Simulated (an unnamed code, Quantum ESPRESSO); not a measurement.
# Ballistic transmission: Ti chain with one S atom in line, part 3 of 4

Aim: the zero-bias transmission with pwcond for this junction: Ti chain with one S atom in line.

Quantum ESPRESSO 7.5; plane-wave DFT, PBEsol, GBRV ultrasoft pseudopotentials; cross-check by the unnamed code with PAW datasets.

So far. Step 3 (Transmission with pwcond.x): The run is unpolarised; a magnetic state was not tried, may lie lower and would change T. Step 3 (Transmission with pwcond.x): At no point does T exceed the number of channels. That doesn't clear the run: at some energies its lead has fewer channels than the second code's.

### Step 4. Transmission with pwcond.x, with ewind = 1.0

Level of this step: transmission by pwcond, lead and junction from one cell; plane-wave DFT, PBEsol, GBRV ultrasoft pseudopotentials (Quantum ESPRESSO).

A sensitivity test on the input.

Contents of cond.w.in:

```
&inputcond
  outdir = './out'
  prefixt = 'scf'
  tran_file = 'cond.w.dat'
  bdl = 0.6133333333
  bds = 4.5350400000
  ikind = 1
  ewind = 1.0
  epsproj = 1e-05
  nz1 = 7
  energy0 = 2.0
  denergy = -0.1
/
1
  0.00000000 0.00000000 1.00000000
41
```

Run with:

```sh
$ OMP_NUM_THREADS=1 mpirun -n 4 pwcond.x -in cond.w.in > cond.w.out
```

What it wrote:

```text
[banner, memory and clock lines left out]
Program PWCOND v.7.5 starts

          URL

     ./out/scf.save/

     IMPORTANT: XC functional enforced from input :
     Exchange-correlation= PBESOL
                           (   1   4  10   8   0   0   0)
     Any further DFT definition will be discarded
     Please, verify this is what you really want

     Check: negative core charge=   -0.000006

     negative rho (up, down):  1.272E-02 0.000E+00
     Reading collected, re-writing distributed wavefunctions

===== INPUT FILE containing all the regions =====

     GEOMETRY:

     lattice parameter (alat)  =      14.1729  a.u.
     the volume                =   12911.0485 (a.u.)^3
     the cross section         =     200.8724 (a.u.)^2
     l of the unit cell        =       4.5350 (alat)
     number of atoms/cell      =           15
     number of atomic types    =            2

     crystal axes: (cart. coord. in units of alat)
               a(1) = (  1.0000  0.0000  0.0000 )
               a(2) = (  0.0000  1.0000  0.0000 )
               a(3) = (  0.0000  0.0000  4.5350 )

   Cartesian axes

     site n.     atom                  positions (alat units)
          1        Ti     tau(  1)=(  0.5000  0.5000  4.5350  )
          2        Ti     tau(  2)=(  0.5000  0.5000  0.3067  )
          3        Ti     tau(  3)=(  0.5000  0.5000  0.6133  )
          4        Ti     tau(  4)=(  0.5000  0.5000  0.9200  )
          5        Ti     tau(  5)=(  0.5000  0.5000  1.2267  )
          6        Ti     tau(  6)=(  0.5000  0.5000  1.5333  )
          7        Ti     tau(  7)=(  0.5000  0.5000  1.8400  )
          8        S      tau(  8)=(  0.5000  0.5000  2.1142  )
          9        Ti     tau(  9)=(  0.5000  0.5000  2.3884  )
         10        Ti     tau( 10)=(  0.5000  0.5000  2.6950  )
         11        Ti     tau( 11)=(  0.5000  0.5000  3.0017  )
         12        Ti     tau( 12)=(  0.5000  0.5000  3.3084  )
         13        Ti     tau( 13)=(  0.5000  0.5000  3.6150  )
         14        Ti     tau( 14)=(  0.5000  0.5000  3.9217  )
         15        Ti     tau( 15)=(  0.5000  0.5000  4.2284  )

     nr1s                      =           54
     nr2s                      =           54
     nr3s                      =          240
     nr1sx                     =           54
     nr2sx                     =           54
     nr3sx                     =          240
     nr1                       =           60
     nr2                       =           60
     nr3                       =          270
     nr1x                      =           60
     nr2x                      =           60
     nr3x                      =          270

 _______________________________
  Radii of nonlocal spheres:

     type       ibeta     ang. mom.          radius (alat units)
       Ti         1         0                    0.1291
       Ti         2         0                    0.1291
[...]
Nchannels of the left tip =            4
 Right moving states:
   k1(2pi/a)   k2(2pi/a)   E-Ef (eV)
  -0.2578925  -0.0000004   1.3000000
  -0.2623128  -0.0000003   1.3000000
  -0.2905592  -0.0000009   1.3000000
   0.4910635   0.0000326   1.3000000
 Left moving states:
   k1(2pi/a)   k2(2pi/a)   E-Ef (eV)
   0.2578924  -0.0000004   1.3000000
   0.2623128  -0.0000003   1.3000000
   0.2905591  -0.0000009   1.3000000
  -0.4910633   0.0000326   1.3000000

 to transmit
 Band j to band i transmissions and reflections:
    j         i     |T_ij|^2    |R_ij|^2

    1 -->     1     0.00587     0.99413
    1 -->     2     0.00000     0.00000
    1 -->     3     0.00000     0.00000
    1 -->     4     0.00000     0.00000
   Total T_j, R_j =    0.00587  0.99413

    2 -->     1     0.00000     0.00000
    2 -->     2     0.00509     0.99491
    2 -->     3     0.00000     0.00000
    2 -->     4     0.00000     0.00000
   Total T_j, R_j =    0.00509  0.99491

    3 -->     1     0.00000     0.00000
    3 -->     2     0.00000     0.00000
    3 -->     3     0.03345     0.30500
    3 -->     4     0.23217     0.42938
   Total T_j, R_j =    0.26562  0.73438

    4 -->     1     0.00000     0.00000
    4 -->     2     0.00000     0.00000
    4 -->     3     0.18977     0.42940
    4 -->     4     0.25022     0.13061
   Total T_j, R_j =    0.43999  0.56001

E-Ef(ev), T(x2 spins) =    1.3000000   1.4331496
---  E-Ef =    1.2000000  k =    0.0000000   0.0000000
---  ie =          9  ik =          1
 Nchannels of the left tip =            4
 Right moving states:
   k1(2pi/a)   k2(2pi/a)   E-Ef (eV)
  -0.3035380  -0.0000004   1.2000000
  -0.3039540  -0.0000004   1.2000000
  -0.3093188  -0.0000003   1.2000000
   0.4803771   0.0000322   1.2000000
 Left moving states:
   k1(2pi/a)   k2(2pi/a)   E-Ef (eV)
  -0.1383964   4.0185813   1.2000000
  -0.1524671   3.8794999   1.2000000
   0.3039540  -0.0000004   1.2000000
   0.3093188  -0.0000003   1.2000000

 to transmit
[MPI's abort notice left out]
    1    1  11.9065001
    1    2   1.1724450
    1    3   1.0156106
    1    4  16.4142985
    2    1   1.1724450
    2    2   0.9986267
    2    3   0.0010046
    2    4   1.9948618
    3    1   1.0156106
    3    2   0.0010046
    3    3   0.9996994
    3    4   1.7377176
    4    1  16.4142985
    4    2   1.9948618
    4    3   1.7377176
    4    4  33.4050646
 Band j to band i transmissions and reflections:
    j         i     |T_ij|^2    |R_ij|^2

    1 -->     1     0.00734     3.10182
    1 -->     2     0.00160     6.33300
    1 -->     3     0.00246     1.39173
    1 -->     4     0.03546     1.03309
   Total T_j, R_j =    0.04686 11.85964

    2 -->     1     0.00000     0.00000
    2 -->     2     0.00759     0.00001
    2 -->     3     0.00000     0.99102
    2 -->     4     0.00000     0.00000
   Total T_j, R_j =    0.00759  0.99104

    3 -->     1     0.00000     0.00000
    3 -->     2     0.00000     0.00000
    3 -->     3     0.00654     0.00000
    3 -->     4     0.00000     0.99316
   Total T_j, R_j =    0.00654  0.99316

    4 -->     1     0.38126     8.26721
    4 -->     2     0.01743    16.88717
    4 -->     3     0.00414     4.00927
    4 -->     4     0.80724     3.03135
   Total T_j, R_j =    1.21008 32.19499

E-Ef(ev), T(x2 spins) =    1.2000000   2.5421222
---  E-Ef =    1.1000000  k =    0.0000000   0.0000000
---  ie =         10  ik =          1

"abort". This may have caused other processes in the application to be
terminated by signals sent by prterun (as reported here).
```

The run ended with an error.

### Step 5. The open system, with nenergy = 0

One more run, with a changed input.

Contents of cond.bad.in:

```
&inputcond
  outdir = './out'
  prefixt = 'scf'
  tran_file = 'cond.bad.dat'
  bdl = 0.6133333333
  bds = 4.5350400000
  ikind = 1
  ewind = 4.0
  epsproj = 1e-05
  nz1 = 7
  energy0 = 2.0
  denergy = -0.1
/
1
  0.00000000 0.00000000 1.00000000
0
```

Run with:

```sh
$ OMP_NUM_THREADS=1 mpirun -n 4 pwcond.x -in cond.bad.in > cond.bad.out
```

What it wrote:

```text
[banner, memory and clock lines left out]
Program PWCOND v.7.5 starts
[citation notice left out]

[...]
./out/scf.save/

[...]
negative rho (up, down):  1.272E-02 0.000E+00
     Reading collected, re-writing distributed wavefunctions

===== INPUT FILE containing all the regions =====

     GEOMETRY:

     lattice parameter (alat)  =      14.1729  a.u.
     the volume                =   12911.0485 (a.u.)^3
     the cross section         =     200.8724 (a.u.)^2
     l of the unit cell        =       4.5350 (alat)
     number of atoms/cell      =           15
     number of atomic types    =            2

     crystal axes: (cart. coord. in units of alat)
               a(1) = (  1.0000  0.0000  0.0000 )
               a(2) = (  0.0000  1.0000  0.0000 )
               a(3) = (  0.0000  0.0000  4.5350 )

   Cartesian axes

     site n.     atom                  positions (alat units)
          1        Ti     tau(  1)=(  0.5000  0.5000  4.5350  )
          2        Ti     tau(  2)=(  0.5000  0.5000  0.3067  )
          3        Ti     tau(  3)=(  0.5000  0.5000  0.6133  )
          4        Ti     tau(  4)=(  0.5000  0.5000  0.9200  )
          5        Ti     tau(  5)=(  0.5000  0.5000  1.2267  )
          6        Ti     tau(  6)=(  0.5000  0.5000  1.5333  )
          7        Ti     tau(  7)=(  0.5000  0.5000  1.8400  )
          8        S      tau(  8)=(  0.5000  0.5000  2.1142  )
          9        Ti     tau(  9)=(  0.5000  0.5000  2.3884  )
         10        Ti     tau( 10)=(  0.5000  0.5000  2.6950  )
         11        Ti     tau( 11)=(  0.5000  0.5000  3.0017  )
         12        Ti     tau( 12)=(  0.5000  0.5000  3.3084  )
         13        Ti     tau( 13)=(  0.5000  0.5000  3.6150  )
         14        Ti     tau( 14)=(  0.5000  0.5000  3.9217  )
         15        Ti     tau( 15)=(  0.5000  0.5000  4.2284  )

     nr1s                      =           54
     nr2s                      =           54
     nr3s                      =          240
     nr1sx                     =           54
     nr2sx                     =           54
     nr3sx                     =          240
     nr1                       =           60
     nr2                       =           60
     nr3                       =          270
     nr1x                      =           60
     nr2x                      =           60
     nr3x                      =          270

 _______________________________
  Radii of nonlocal spheres:

     type       ibeta     ang. mom.          radius (alat units)
       Ti         1         0                    0.1291
       Ti         2         0                    0.1291
       Ti         3         1                    0.1291
       Ti         4         1                    0.1291
       Ti         5         2                    0.1291
       Ti         6         2                    0.1291
       S          1         0                    0.1064
       S          2         0                    0.1064
       S          3         1                    0.1064
       S          4         1                    0.1064
       S          5         2                    0.1064
       S          6         2                    0.1064
----- General information -----

--- T calc. with identical leads (ikind=1) ---

     nrx                       =           54
     nry                       =           54
     nz1                       =            7

     energy0               =         2.0E+00
     denergy               =        -1.0E-01
     nenergy               =          0
     ecut2d                =         3.4E+01
     ewind                 =         4.0E+00
     epsproj               =         1.0E-05

     number of k_|| points=    1
                       cryst. coord.
        k(    1) = (   0.0000000   0.0000000), wk =   1.0000000
----- Information about left/right lead -----

     nocros                   =           18
     noins                    =           18
     norb                     =           54
     norbf                    =          252
     nrz                      =           32

      iorb      type   ibeta   ang. mom.   m       position (alat)
        1        1       1        0        1   taunew(   1)=(  0.5000  0.5000  0.0000)
        2        1       2        0        1   taunew(   2)=(  0.5000  0.5000  0.0000)
[...]
54        1       6        2        5   taunew(  54)=(  0.5000  0.5000  0.6133)
    k slab    z(k)  z(k+1)     crossing(iorb=1,norb)
    1   0.0000 0.0192 0.0192   111111111111111111000000000000000000000000000000000000
    2   0.0192 0.0383 0.0192   111111111111111111000000000000000000000000000000000000
[...]
32   0.5942 0.6133 0.0192   000000000000000000000000000000000000111111111111111111
----- Information about scattering region -----

     noins                    =          216
     norb                     =          252
     norbf                    =          252
     nrz                      =          208

      iorb      type   ibeta   ang. mom.   m       position (alat)
        1        1       1        0        1   taunew(   1)=(  0.5000  0.5000  0.0000)
        2        1       2        0        1   taunew(   2)=(  0.5000  0.5000  0.0000)
[...]
252        1       6        2        5   taunew( 252)=(  0.5000  0.5000  3.9217)
 ngper, shell number =          545          70
 ngper, n2d =          545         179

[...]
```

The run finished, but its numbers are not taken as the system's. The fault: no energies.

[end of part 3 of 4]

[Logs are printed without paths, hosts, clocks, repeated set-up lines and the standing remarks that a program may print on its own settings, such as how far it seeks lower states.]

[Hosts, paths, dates, database ids (printed as entryN), source tags and the programs' standing remarks are cut or masked in the printed files.]

[Maps of the electrostatic potential energy from the unnamed code leave out the sawtooth potential of an applied field or a dipole correction, so their vacuum need not be flat; planar profiles and work functions include it.]
